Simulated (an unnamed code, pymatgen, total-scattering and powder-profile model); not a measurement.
## BeCd3 from bulk to particle

Space group Fm-3m (no. 225), a = 6.6879 Å.

| site | atom | x | y | z |
| --- | --- | --- | --- | --- |
| 4b | Cd | 1/2 | 0 | 0 |
| 8c | Cd | 1/4 | 1/4 | 3/4 |
| 4a | Be | 0 | 0 | 0 |

A made-up structure: cell and coordinates come from a r2SCAN relaxation of a made-up starting structure.

The strongest bulk X-ray lines for comparison, Q = 2π/d in Å⁻¹: 1.627 (111), 1.879 (200), 2.657 (220), 3.116 (311), 3.255 (222), 3.758 (400), 4.095 (331), 4.202 (420), 4.602 (422), 4.882 (511+333).

Particles are cut from the crystal about its first atom and not relaxed, so they need not be stoichiometric, and a nominal size takes in whole layers of atoms alone. The x-ray intensity is calculated by the Debye equation, I(Q) = Σ fi fj sin(Qr)/(Qr), with B = 0.81 Å², in vacuum. Maxima above Q = 0.8 Å⁻¹ and a tenth of the highest that stand out by 2 % of it or more (shoulders and weak bumps aren't listed), 20 at most, are given as Q in Å⁻¹ (height with the highest as 100, FWHM above the lower neighbouring dip in Å⁻¹, a dash where overlap or the end of the range hides it). Those well below the first Bragg line are fringes of the particle's shape; in small particles that line itself broadens and may shift down.

A sphere (diameter 20 Å), Cd191Be38, 229 atoms:

0.86 (15, -), 1.60 (27, -), 2.65 (100, 0.33), 3.15 (20, -), 3.75 (22, -), 4.60 (40, 0.32), 5.34 (16, -).

A sphere (diameter 30 Å), Cd561Be188, 749 atoms:

0.82 (11, 0.11), 1.62 (26, 0.37), 2.65 (100, 0.23), 3.12 (18, -), 3.76 (20, 0.22), 4.12 (12, 0.23), 4.60 (38, 0.23), 5.31 (14, -), 5.94 (17, -).

A rod (diameter 18 Å, length along c 72 Å), Cd747Be222, 969 atoms:

1.63 (23, -), 1.88 (29, -), 2.64 (100, 0.27), 3.12 (19, -), 3.76 (33, 0.10), 4.16 (15, 0.19), 4.60 (39, 0.26), 5.31 (15, -), 5.94 (21, -).

Another particle, a sphere, gives: 1.62 (23, -), 1.87 (16, -), 2.65 (100, 0.19), 3.12 (16, -), 3.75 (20, 0.19), 4.15 (11, 0.23), 4.60 (37, 0.18), 5.31 (13, -), 5.94 (16, -).

**Question.** How large is it?

Scherrer's relation in Q reads D ≈ 2π × 0.9/ΔQ. The narrowest strong maximum with a readable width, at 4.60 Å⁻¹ with ΔQ = 0.18 Å⁻¹, gives 31 Å. That is rough: merged lines widen a maximum, a width read above overlapping tails runs narrow, and for a sphere the mean column length is 3/4 of the diameter; in other shapes each line measures the size along its own normal. The particle was a sphere (diameter 36 Å), Cd993Be298, 1291 atoms.

Small-angle scattering of one of these particles (intensity per atom):

```
Q (Å⁻¹)         I
  0.020     1e+06
  0.024  9.96e+05
  0.029  9.84e+05
  0.036  9.66e+05
  0.043  9.39e+05
  0.053  9.02e+05
  0.064  8.49e+05
  0.078  7.76e+05
  0.094  6.78e+05
  0.115  5.52e+05
  0.139  4.03e+05
  0.169  2.46e+05
  0.205  1.08e+05
  0.249  2.24e+04
  0.303      25.8
  0.367  6.93e+03
  0.446  3.63e+03
  0.542       535
  0.658       806
  0.798       502
  0.969       101
  1.177      94.6
  1.429       210
```

Q: What do the Guinier range and the first minimum give?

ln I against Q² below Q Rg ≈ 1.1 gives Rg = 11.8 Å (from the coordinates, 11.6 Å). A uniform sphere has Rg = √(3/5) R, so R ≈ 15.2 Å, and its first minimum at QR = 4.49; the minimum of the full curve, at 0.302 Å⁻¹, gives R ≈ 14.9 Å. It is the sphere (diameter 30 Å).

Measured cost of this study's runs, whether or not they are used above (BeCd3), all on 4 threads of AMD EPYC 9B45 (Zen 5), shared host:

| program | run | level | atoms | k-mesh | cutoff | wall time |
| --- | --- | --- | --- | --- | --- | --- |
| pymatgen | X-ray powder pattern | – | – | – | – | 0.84 s |
| unnamed code | cell relaxation | r2SCAN | 4 | 7×7×7 | 500 eV | 4 s |

[Logs are printed without paths, hosts, clocks, repeated set-up lines and the standing remarks that a program may print on its own settings, such as how far it seeks lower states.]

[A formula made up here can match a known compound.]
